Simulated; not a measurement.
# Br on Ti(0001): change of the work function

Wanted: Δφ(θ) for Br/Ti(0001), starting from the top site.

Program: an electronic-structure code. Level of theory: plane-wave DFT, PBE, built-in PAW, in the first sound run; inputs show where later runs differ. Results are calculated unless marked as measured.

**1. Starting point**

The cell holds 4 atoms: 4 Ti. Cell: a = 2.950 Å, b = 2.950 Å, c = 25.027 Å, α = 90.0°, β = 90.0°, γ = 60.0°. Vacuum lies along c.

**2. The clean slab**

The bare slab comes first, as the zero from which every change is counted. The two lowest layers are held at bulk places and the upper ones relax. The dipole correction removes the false field that a one-sided slab makes across the periodic vacuum, so each face gets a flat vacuum level of its own.

Input file input.yaml:

```yaml
crystal:
  lattice:
    - [2.95, 0.0, 0.0]
    - [1.475, 2.5547749412, 0.0]
    - [0.0, 0.0, 25.0269]
  atoms:
    - { symbol: Ti, position: [0.6666666667, 0.6666666667, 0.3596130564] }
    - { symbol: Ti, position: [0.0, 0.0, 0.4532043521] }
    - { symbol: Ti, position: [0.6666666667, 0.6666666667, 0.5467956479] }
    - { symbol: Ti, position: [0.0, 0.0, 0.6403869436] }
kpoints:
  mp_grid: { grid: [12, 12, 1] }
hamiltonian:
  xc: pbe
scf:
  occupations: { method: fermi_dirac, width: 0.1 }
  convergence: { dr2_threshold: 1.0e-08 }
efield:
  axis: 3
  dipole_correction: true
  ramp_position: 0.97
  ramp_width: 0.06
relax:
  f_tol: 0.02
  max_steps: 60
  constraints: [{ sites: [0, 1] }]
output:
  write_potential: true
  write_density: true
  volumetric_format: npy
```

Run with:

```bash
dft run input.yaml --threads 4 --pin off --max-ram 12288MiB --backend cpu --events-out ev --progress --plain --runs-dir out
```

Numbers of over 12 decimals in the logs are rounded to 6 here.

What it wrote:

```text
Engine: dft, aarch64-unknown-linux-gnu
Pseudopotentials: kind: paw
Pseudopotential: Ti, paw, valence charge 12, recommended cutoff 420 eV (normal), Ti.paw
Functional definition: PBE
  parameter kappa = 0.804
  parameter beta = 0.066725
  exchange = pbe_x(kappa = kappa, mu = beta*pi^2/3)
  correlation = pbe_c(beta = beta)
Crystal: 4 atoms, lattice volume = 188.617 Å³
Basis set: ecut = 420 eV, 3611 PW (Γ), exchange–correlation on 40×40×360 points (8 copies of the dense FFT grid, shifted against one another)
Bands: 29, of which v1, the nominal top of the filled ones, is band 24 counted from 1 (23 counted from 0)
Symmetry: 6 space group operations
k-points: 19 of 144 (time reversal used)
Non-local potential: Ti, projectors of the file, l = 0: 3, l = 1: 2, l = 2: 3, l = 3: 1
PAW form: soft (Blöchl's): semilocal exchange-correlation on the pseudo side does not see the compensation charge
PAW one-centre angular grid: Ti, 590 points (default); XC on 64 Gauss nodes
Initial density: superposition of atomic densities (neutral atoms: chi_scale 0, normalization atom), corrected by the library's trained network
Initial wavefunctions: pseudopotential atomic-orbital guess
Functional: x = pbe(κ = 0.804, μ = 0.219515), c = pbe(β = 0.066725)
SCF iter   1: F=—  HF=-9996.827743 eV  |F-HF|=—  |Δ(HF+E_count)|=         —  Δρ=6.22e-3  dr2=3.89e-1  ethr=1.77e-3  p=0.000 e·Å  D=5.72e-14 V/Å  ΔV_dip=-0.00 eV  dr2_dipole=9.47e-6  V_vac-E_F(+/−)=4.09/4.09 eV  ⟨swp⟩=7.0  Hψ=5629  notcnv=0
efield: sawtooth ramp at fractional position 0.9700 (set: `efield.ramp_position`, or a place that a band, a saddle search or an elastic batch's reference lends), width 0.0600; the density the first Hamiltonian is built on has a dipole p = 0.000 e·Å; the dipole correction subtracts the counter field D = 5.72e-14 V/Å, which shifts the + side's vacuum level by -0.00 eV against the − side's; the planar-averaged density in the ramp window peaks in size at 3.0e-5 e/Å³
automatic band count: the SCF goes on with 34 bands, as 29 were too few: the levels above may hold too much charge
preconditioner: auto → LDOS  [metal: Δε(μ)=0.033 eV  Ē_g=2.762 eV  σ=0.100 eV  W_gap=0.08  n_scr=16 (ndim 8)  ℏωp=10.8 eV  f_vac=0.550  D(μ)=8.41/eV (n_scr^D=88)  β→1.0]
SCF iter   2: F=—  HF=-9996.820566 eV  |F-HF|=—  |Δ(HF+E_count)|=   7.18e-3  Δρ=2.07e-3  dr2=1.66e-2  ethr=8.11e-4  p=-0.000 e·Å  D=-3.83e-5 V/Å  ΔV_dip=0.00 eV  dr2_dipole=2.48e-6  V_vac-E_F(+/−)=4.36/4.36 eV  ⟨swp⟩=1.9  Hψ=850  notcnv=0
SCF iter   3: F=—  HF=-9996.820324 eV  |F-HF|=—  |Δ(HF+E_count)|=   2.43e-4  Δρ=7.15e-4  dr2=2.59e-3  ethr=3.45e-5  p=-0.000 e·Å  D=-4.47e-5 V/Å  ΔV_dip=0.00 eV  dr2_dipole=9.85e-8  V_vac-E_F(+/−)=4.36/4.36 eV  ⟨swp⟩=2.1  Hψ=828  notcnv=0
SCF iter   4: F=—  HF=-9996.820197 eV  |F-HF|=—  |Δ(HF+E_count)|=   1.27e-4  Δρ=1.83e-4  dr2=7.43e-5  ethr=5.40e-6  p=-0.000 e·Å  D=-7.22e-6 V/Å  ΔV_dip=0.00 eV  dr2_dipole=6.13e-7  V_vac-E_F(+/−)=4.39/4.39 eV  ⟨swp⟩=2.0  Hψ=788  notcnv=0
SCF iter   5: F=—  HF=-9996.820294 eV  |F-HF|=—  |Δ(HF+E_count)|=   9.74e-5  Δρ=1.05e-4  dr2=4.27e-5  ethr=1.55e-7  p=-0.000 e·Å  D=-6.02e-6 V/Å  ΔV_dip=0.00 eV  dr2_dipole=2.14e-9  V_vac-E_F(+/−)=4.40/4.40 eV  ⟨swp⟩=3.4  Hψ=1271  notcnv=0
SCF iter   6: F=—  HF=-9996.820299 eV  |F-HF|=—  |Δ(HF+E_count)|=   5.17e-6  Δρ=3.45e-5  dr2=6.91e-6  ethr=8.90e-8  p=0.000 e·Å  D=5.34e-6 V/Å  ΔV_dip=-0.00 eV  dr2_dipole=4.49e-12  V_vac-E_F(+/−)=4.41/4.41 eV  ⟨swp⟩=2.2  Hψ=859  notcnv=0
SCF iter   7: F=—  HF=-9996.820326 eV  |F-HF|=—  |Δ(HF+E_count)|=   2.63e-5  Δρ=9.73e-6  dr2=2.31e-7  ethr=1.44e-8  p=0.000 e·Å  D=4.34e-6 V/Å  ΔV_dip=-0.00 eV  dr2_dipole=2.61e-10  V_vac-E_F(+/−)=4.41/4.41 eV  ⟨swp⟩=1.5  Hψ=670  notcnv=0
SCF iter   8: F=—  HF=-9996.820326 eV  |F-HF|=—  |Δ(HF+E_count)|=   3.11e-7  Δρ=4.96e-6  dr2=7.05e-8  ethr=4.82e-10  p=0.000 e·Å  D=3.41e-6 V/Å  ΔV_dip=-0.00 eV  dr2_dipole=1.15e-11  V_vac-E_F(+/−)=4.41/4.41 eV  ⟨swp⟩=3.0  Hψ=1249  notcnv=0
SCF iter   9: F=-9996.820326 eV  HF=-9996.820326 eV  |F-HF|=4.66e-9  |Δ(HF+E_count)|=   1.10e-8  Δρ=1.31e-6  dr2=3.16e-9  ethr=2.08e-11  p=0.000 e·Å  D=1.86e-6 V/Å  ΔV_dip=-0.00 eV  dr2_dipole=2.64e-11  V_vac-E_F(+/−)=4.41/4.41 eV  ⟨swp⟩=7.9  Hψ=4145  notcnv=0
SCF 1 converged in 9 iterations: F = -9996.820326 eV  dr2 = 3.16e-9
  greatest PAW one-centre occupation: 0.999 electrons in one spin orbital (limit 2), on the Ti atom at site 2 (counted from 0), in its partial waves of l = 0
relax step   1: F+E_penalty+E_count = -9996.82032589 eV  Δ(F+E_penalty+E_count) = +0.000e0 eV  max|allowed force component| = 6.136e-1 eV/Å  Δτ_max = 0.0000 Å  (9 SCF iters, accepted)
Bands: 34, of which v1, the nominal top of the filled ones, is band 24 counted from 1 (23 counted from 0)
Initial density: handed on by an earlier stage of this run
Initial wavefunctions: those handed on with the density
SCF iter   1: F=—  HF=-9997.020719 eV  |F-HF|=—  |Δ(HF+E_count)|=         —  Δρ=1.54e-2  dr2=3.23e0  ethr=3.10e-3  p=0.000 e·Å  D=6.90e-7 V/Å  ΔV_dip=-0.00 eV  dr2_dipole=2.03e-1  V_vac-E_F(+/−)=4.45/4.45 eV  ⟨swp⟩=4.8  Hψ=1854  notcnv=0
efield: sawtooth ramp at fractional position 0.9700 (set: `efield.ramp_position`, or a place that a band, a saddle search or an elastic batch's reference lends), width 0.0600; the density the first Hamiltonian is built on has a dipole p = 0.000 e·Å; the dipole correction subtracts the counter field D = 6.90e-7 V/Å, which shifts the + side's vacuum level by -0.00 eV against the − side's; the planar-averaged density in the ramp window peaks in size at 8.7e-6 e/Å³
preconditioner: auto → LDOS  [metal: Δε(μ)=0.006 eV  Ē_g=2.864 eV  σ=0.100 eV  W_gap=0.02  n_scr=16 (ndim 8)  ℏωp=10.8 eV  f_vac=0.560  D(μ)=7.32/eV (n_scr^D=62)  β→1.0]
SCF iter   2: F=—  HF=-9996.896701 eV  |F-HF|=—  |Δ(HF+E_count)|=   1.24e-1  Δρ=7.26e-3  dr2=5.18e-1  ethr=3.10e-3  p=0.018 e·Å  D=1.74e-2 V/Å  ΔV_dip=-0.44 eV  dr2_dipole=8.81e-2  V_vac-E_F(+/−)=4.00/4.43 eV  ⟨swp⟩=2.1  Hψ=1128  notcnv=0
SCF iter   3: F=—  HF=-9996.864918 eV  |F-HF|=—  |Δ(HF+E_count)|=   3.18e-2  Δρ=2.42e-3  dr2=6.44e-2  ethr=1.08e-3  p=0.007 e·Å  D=6.93e-3 V/Å  ΔV_dip=-0.17 eV  dr2_dipole=1.04e-2  V_vac-E_F(+/−)=4.26/4.43 eV  ⟨swp⟩=2.1  Hψ=988  notcnv=0
SCF iter   4: F=—  HF=-9996.859779 eV  |F-HF|=—  |Δ(HF+E_count)|=   5.14e-3  Δρ=9.85e-4  dr2=8.07e-3  ethr=1.34e-4  p=0.007 e·Å  D=6.69e-3 V/Å  ΔV_dip=-0.17 eV  dr2_dipole=2.47e-3  V_vac-E_F(+/−)=4.26/4.43 eV  ⟨swp⟩=2.1  Hψ=974  notcnv=0
SCF iter   5: F=—  HF=-9996.859571 eV  |F-HF|=—  |Δ(HF+E_count)|=   2.08e-4  Δρ=1.72e-4  dr2=9.56e-5  ethr=1.68e-5  p=0.006 e·Å  D=5.68e-3 V/Å  ΔV_dip=-0.14 eV  dr2_dipole=1.68e-5  V_vac-E_F(+/−)=4.29/4.43 eV  ⟨swp⟩=1.9  Hψ=759  notcnv=0
SCF iter   6: F=—  HF=-9996.859598 eV  |F-HF|=—  |Δ(HF+E_count)|=   2.75e-5  Δρ=9.00e-5  dr2=6.59e-5  ethr=1.99e-7  p=0.005 e·Å  D=5.13e-3 V/Å  ΔV_dip=-0.13 eV  dr2_dipole=5.10e-6  V_vac-E_F(+/−)=4.30/4.43 eV  ⟨swp⟩=2.3  Hψ=888  notcnv=0
SCF iter   7: F=—  HF=-9996.859606 eV  |F-HF|=—  |Δ(HF+E_count)|=   8.13e-6  Δρ=5.04e-5  dr2=8.15e-6  ethr=1.37e-7  p=0.005 e·Å  D=4.68e-3 V/Å  ΔV_dip=-0.12 eV  dr2_dipole=1.85e-6  V_vac-E_F(+/−)=4.31/4.43 eV  ⟨swp⟩=1.7  Hψ=678  notcnv=0
SCF iter   8: F=—  HF=-9996.859637 eV  |F-HF|=—  |Δ(HF+E_count)|=   3.11e-5  Δρ=1.65e-5  dr2=1.25e-6  ethr=1.70e-8  p=0.005 e·Å  D=4.37e-3 V/Å  ΔV_dip=-0.11 eV  dr2_dipole=3.61e-8  V_vac-E_F(+/−)=4.32/4.43 eV  ⟨swp⟩=2.5  Hψ=1020  notcnv=0
SCF iter   9: F=—  HF=-9996.859637 eV  |F-HF|=—  |Δ(HF+E_count)|=   1.30e-7  Δρ=6.35e-6  dr2=1.45e-7  ethr=2.60e-9  p=0.004 e·Å  D=4.27e-3 V/Å  ΔV_dip=-0.11 eV  dr2_dipole=6.59e-9  V_vac-E_F(+/−)=4.32/4.43 eV  ⟨swp⟩=2.1  Hψ=814  notcnv=0
SCF iter  10: F=—  HF=-9996.859637 eV  |F-HF|=—  |Δ(HF+E_count)|=   2.23e-8  Δρ=1.77e-6  dr2=1.75e-8  ethr=3.01e-10  p=0.004 e·Å  D=4.25e-3 V/Å  ΔV_dip=-0.11 eV  dr2_dipole=1.63e-9  V_vac-E_F(+/−)=4.32/4.43 eV  ⟨swp⟩=2.6  Hψ=940  notcnv=0
SCF iter  11: F=-9996.859637 eV  HF=-9996.859637 eV  |F-HF|=8.57e-10  |Δ(HF+E_count)|=   7.38e-9  Δρ=6.03e-7  dr2=2.44e-9  ethr=2.08e-11  p=0.004 e·Å  D=4.24e-3 V/Å  ΔV_dip=-0.11 eV  dr2_dipole=4.98e-10  V_vac-E_F(+/−)=4.32/4.43 eV  ⟨swp⟩=9.3  Hψ=3722  notcnv=0
SCF 2 converged in 11 iterations: F = -9996.859637 eV  dr2 = 2.44e-9
  greatest PAW one-centre occupation: 0.999 electrons in one spin orbital (limit 2), on the Ti atom at site 1 (counted from 0), in its partial waves of l = 0
relax step   2: F+E_penalty+E_count = -9996.85963747 eV  Δ(F+E_penalty+E_count) = -3.931e-2 eV  max|allowed force component| = 4.318e-1 eV/Å  Δτ_max = 0.1956 Å  (11 SCF iters, accepted)
iter 1 solved again at ethr=1.59e-3 eV; its pass at ethr=3.10e-3 eV (dr2=7.66e-1 eV) is discarded
SCF iter   1: F=—  HF=-9996.908496 eV  |F-HF|=—  |Δ(HF+E_count)|=         —  Δρ=7.69e-3  dr2=8.62e-1  ethr=1.59e-3  p=0.004 e·Å  D=4.24e-3 V/Å  ΔV_dip=-0.11 eV  dr2_dipole=4.10e-2  V_vac-E_F(+/−)=4.31/4.42 eV  ⟨swp⟩=1.0  Hψ=2302  notcnv=0
efield: sawtooth ramp at fractional position 0.9700 (set: `efield.ramp_position`, or a place that a band, a saddle search or an elastic batch's reference lends), width 0.0600; the density the first Hamiltonian is built on has a dipole p = 0.004 e·Å; the dipole correction subtracts the counter field D = 4.24e-3 V/Å, which shifts the + side's vacuum level by -0.11 eV against the − side's; the planar-averaged density in the ramp window peaks in size at 7.3e-6 e/Å³
preconditioner: auto → LDOS  [metal: Δε(μ)=0.012 eV  Ē_g=2.791 eV  σ=0.100 eV  W_gap=0.03  n_scr=16 (ndim 8)  ℏωp=10.8 eV  f_vac=0.555  D(μ)=7.84/eV (n_scr^D=74)  β→1.0]
SCF iter   2: F=—  HF=-9996.881424 eV  |F-HF|=—  |Δ(HF+E_count)|=   2.71e-2  Δρ=3.90e-3  dr2=1.36e-1  ethr=1.59e-3  p=-0.001 e·Å  D=-1.03e-3 V/Å  ΔV_dip=0.03 eV  dr2_dipole=2.98e-5  V_vac-E_F(+/−)=4.46/4.44 eV  ⟨swp⟩=2.1  Hψ=803  notcnv=0
SCF iter   3: F=—  HF=-9996.876836 eV  |F-HF|=—  |Δ(HF+E_count)|=   4.59e-3  Δρ=1.02e-3  dr2=7.96e-3  ethr=2.84e-4  p=0.001 e·Å  D=1.33e-3 V/Å  ΔV_dip=-0.03 eV  dr2_dipole=4.47e-4  V_vac-E_F(+/−)=4.39/4.43 eV  ⟨swp⟩=2.0  Hψ=893  notcnv=0
SCF iter   4: F=—  HF=-9996.876294 eV  |F-HF|=—  |Δ(HF+E_count)|=   5.42e-4  Δρ=2.15e-4  dr2=1.88e-4  ethr=1.66e-5  p=0.001 e·Å  D=1.32e-3 V/Å  ΔV_dip=-0.03 eV  dr2_dipole=4.33e-5  V_vac-E_F(+/−)=4.39/4.43 eV  ⟨swp⟩=2.0  Hψ=779  notcnv=0
SCF iter   5: F=—  HF=-9996.876314 eV  |F-HF|=—  |Δ(HF+E_count)|=   2.03e-5  Δρ=8.59e-5  dr2=4.19e-5  ethr=3.92e-7  p=0.002 e·Å  D=1.54e-3 V/Å  ΔV_dip=-0.04 eV  dr2_dipole=6.00e-6  V_vac-E_F(+/−)=4.39/4.42 eV  ⟨swp⟩=2.3  Hψ=962  notcnv=0
SCF iter   6: F=—  HF=-9996.876353 eV  |F-HF|=—  |Δ(HF+E_count)|=   3.85e-5  Δρ=3.19e-5  dr2=6.27e-6  ethr=8.73e-8  p=0.002 e·Å  D=1.75e-3 V/Å  ΔV_dip=-0.04 eV  dr2_dipole=2.46e-7  V_vac-E_F(+/−)=4.38/4.42 eV  ⟨swp⟩=2.0  Hψ=789  notcnv=0
SCF iter   7: F=—  HF=-9996.876383 eV  |F-HF|=—  |Δ(HF+E_count)|=   3.04e-5  Δρ=1.32e-5  dr2=9.85e-7  ethr=1.31e-8  p=0.002 e·Å  D=1.88e-3 V/Å  ΔV_dip=-0.05 eV  dr2_dipole=1.33e-7  V_vac-E_F(+/−)=4.38/4.42 eV  ⟨swp⟩=2.1  Hψ=797  notcnv=0
SCF iter   8: F=—  HF=-9996.876384 eV  |F-HF|=—  |Δ(HF+E_count)|=   1.86e-7  Δρ=5.15e-6  dr2=2.26e-7  ethr=2.05e-9  p=0.002 e·Å  D=1.96e-3 V/Å  ΔV_dip=-0.05 eV  dr2_dipole=1.79e-8  V_vac-E_F(+/−)=4.37/4.42 eV  ⟨swp⟩=2.1  Hψ=829  notcnv=0
SCF iter   9: F=-9996.876384 eV  HF=-9996.876384 eV  |F-HF|=5.95e-9  |Δ(HF+E_count)|=   1.34e-8  Δρ=1.63e-6  dr2=7.68e-9  ethr=2.08e-11  p=0.002 e·Å  D=1.99e-3 V/Å  ΔV_dip=-0.05 eV  dr2_dipole=3.83e-10  V_vac-E_F(+/−)=4.37/4.42 eV  ⟨swp⟩=8.6  Hψ=4536  notcnv=0
SCF 3 converged in 9 iterations: F = -9996.876384 eV  dr2 = 7.68e-9
relax step   3: F+E_penalty+E_count = -9996.87638356 eV  Δ(F+E_penalty+E_count) = -1.675e-2 eV  max|allowed force component| = 1.190e-2 eV/Å  Δτ_max = 0.0899 Å  (9 SCF iters, accepted)
NSCF: frozen V_eff on 19 k-points
the band table was solved once a step of the walk had ended and its energy, with any forces and stress, was formed, with the checks that follow a solve (2893 applications of the Hamiltonian). They found nothing against the state; the energy, forces and stress were not computed again (output.eigenvalues in the input reference)
WARN: The input density's exchange-correlation potential varies sharply where the density is thin. Do not read a vacuum level from v_tot or v_xc, or from such a field of the output density. On a cell that repeats whose density bears no net charge and no dipole along the vacuum's axis use v_es (v_loc + v_h of the components); under efield.dipole_correction with no amplitude use v_es + v_field, which holds any external [...]
SCF converged after 9 iterations
Free energy (F): -9996.876384 eV
Harris-Foulkes:  -9996.876384 eV  (|F-HF|=5.95e-9)
Internal energy: -9996.623465 eV  (E = F + TS)
E sigma→0 (E₀):  -9996.749924 eV
Entropy (-TS):   -0.252919 eV (-63.230 meV/atom)
Fermi energy:    2.290332 eV
Dipole field:    D = 0.002018 V/Å  (p = 0.002104 e·Å, saw-weighted, corrected)
Work function:   Φ+ = 4.3729 eV   Φ− = 4.4234 eV
Levels:          The Fermi level and band energies are counted from a zero that moves with the ramp; work functions are not
--- Per-component energies (eV) ---
  E_band       = -1160.708086
  E_kinetic    = 1085.706683
  E_local      = -50168.131695  (includes V_loc(G=0)·N_el)
  E_nonlocal   = 34.277157
  E_hartree    = 24527.751569
  E_xc         = -386.964372
  E_vxc        = -483.802244  (∫ρ·V_xc dr)
  E_paw        = -4190.770097  (= ΣΔE_a)
  E_vpaw       = -684.249600  (= ΣTr[D̂ρ^β])
  E_aug_tail   = 0.000492  (compensation charges beyond the density's cutoff)
  E_efield     = 0.000002  (sawtooth field / dipole correction)
  E_vefield    = 0.000915  (∫n·V_field dr)
  E_ewald      = 19101.506797
  E_smearing   = -0.252919  (= −TS)
  E_closure    = -0.000000  (closes the sum)
  Σ components = -9996.876384   (vs F -9996.876384, Δ=0.00e0)
--- Forces (eV/Å), atoms counted from 1 ---
  atom   1  Ti     0.00000000     0.00000000     0.60717096
  atom   2  Ti     0.00000000    -0.00000000    -0.58698495
  atom   3  Ti     0.00000000     0.00000000    -0.00824482
  atom   4  Ti    -0.00000000    -0.00000000    -0.01190260
  max |Σ_I F_I| component: 3.86e-5 eV/Å
--- Band table (eV; the first three rows and the last of 19) ---
  k-point 0: bands = [... 20 lower, 2.0512, 2.2819, 2.7160, 2.7943, 2.9364, 2.9364, 3.0094, 3.0094, ... 6 higher]
  k-point 1: bands = [... 20 lower, 1.9894, 2.2496, 2.5399, 2.6448, 2.8456, 2.9373, 3.0405, 3.0898, ... 6 higher]
  k-point 2: bands = [... 20 lower, 1.7486, 2.0197, 2.1514, 2.4575, 2.5617, 2.7274, 3.0024, 3.2370, ... 6 higher]
  k-point 18: bands = [... 20 lower, 1.1279, 1.5089, 1.5929, 2.2386, 2.2466, 2.3803, 2.4174, 2.5706, ... 6 higher]
--- Relaxed structure (3 steps of the walk, 3 accepted, 0 SCFs on fresh bases) ---
  F+E_penalty+E_count = -9996.87638356 eV   max|allowed force component| = 1.190e-2 eV/Å
  atoms:
    - { symbol: Ti, position: [0.666667, 0.666667, 0.3596130564] }
    - { symbol: Ti, position: [0.0, 0.0, 0.4532043521] }
    - { symbol: Ti, position: [0.666667, 0.666667, 0.549513] }
    - { symbol: Ti, position: [0, 0, 0.636167] }
```

Elapsed: 9.7 s, on 4 threads of Arm Neoverse V1, shared host; peak memory 0.51 GiB.

The steps of the relaxation:

```
step  energy less that of the first step (eV)  largest force component (eV/Å)
   1                                   0.0000                          0.6136
   2                                  -0.0393                          0.4318
   3                                  -0.0561                          0.0119
```

The run keeps the 6 symmetry operations that it works with, so distortions that break them were not tested.

The atoms that moved most (Å):

```
atom     dx     dy      dz  length
 Ti4  0.000  0.000  -0.106   0.106
 Ti3  0.000  0.000   0.068   0.068
```

Numbers from this step:

```
energy at zero smearing        : -9996.7499 eV
work function, upper face      : 4.373 eV
work function, lower face      : 4.423 eV
dipole along the normal        : 0.002104 e·Å
step between the vacuum levels : -0.05051 eV
```

Running mean over 2.342 Å of the planar mean; the ramp of the sawtooth is left out. Electron's electrostatic potential energy less the Fermi level against z:

```
z (Å)  electron's electrostatic potential energy less the Fermi level (eV)
  3.5                                                                 4.42
  4.0                                                                 4.42
  4.5                                                                 4.42
  5.0                                                                 4.40
  5.5                                                                 4.36
  6.0                                                                 4.24
  6.5                                                                 3.89
  7.0                                                                 2.89
  7.5                                                                0.393
  8.0                                                                -3.13
  8.5                                                                -5.88
  9.0                                                                -6.74
  9.5                                                                -6.71
 10.0                                                                -6.59
 10.5                                                                -6.56
 11.0                                                                -6.58
 11.5                                                                -6.56
 12.0                                                                -6.38
 12.5                                                                -6.24
 13.0                                                                -6.32
 13.5                                                                -6.57
 14.0                                                                -6.94
 14.5                                                                -7.53
 15.0                                                                -7.68
 15.5                                                                -7.32
 16.0                                                                -6.81
 16.5                                                                -5.57
 17.0                                                                -2.61
 17.5                                                                0.849
 18.0                                                                 3.07
 18.5                                                                 3.92
 19.0                                                                 4.22
 19.5                                                                 4.32
 20.0                                                                 4.36
 20.5                                                                 4.37
 21.0                                                                 4.37
 21.5                                                                 4.37
```

The relaxation took 3 steps and lowered the energy by 0.056 eV; the largest force on the free atoms ends at 0.012 eV/Å.

The work function of the upper face is 4.37 eV.

(Continued in part 2 of 5.)

[Logs are printed without paths, hosts, clocks, repeated set-up lines and the standing remarks that a program may print on its own settings, such as how far it seeks lower states.]

[Hosts, paths, dates, database ids (printed as entryN), source tags and the programs' standing remarks are cut or masked in the printed files.]

[Maps of the electrostatic potential energy from the program leave out the sawtooth potential of an applied field or a dipole correction, so their vacuum need not be flat; planar profiles and work functions include it.]
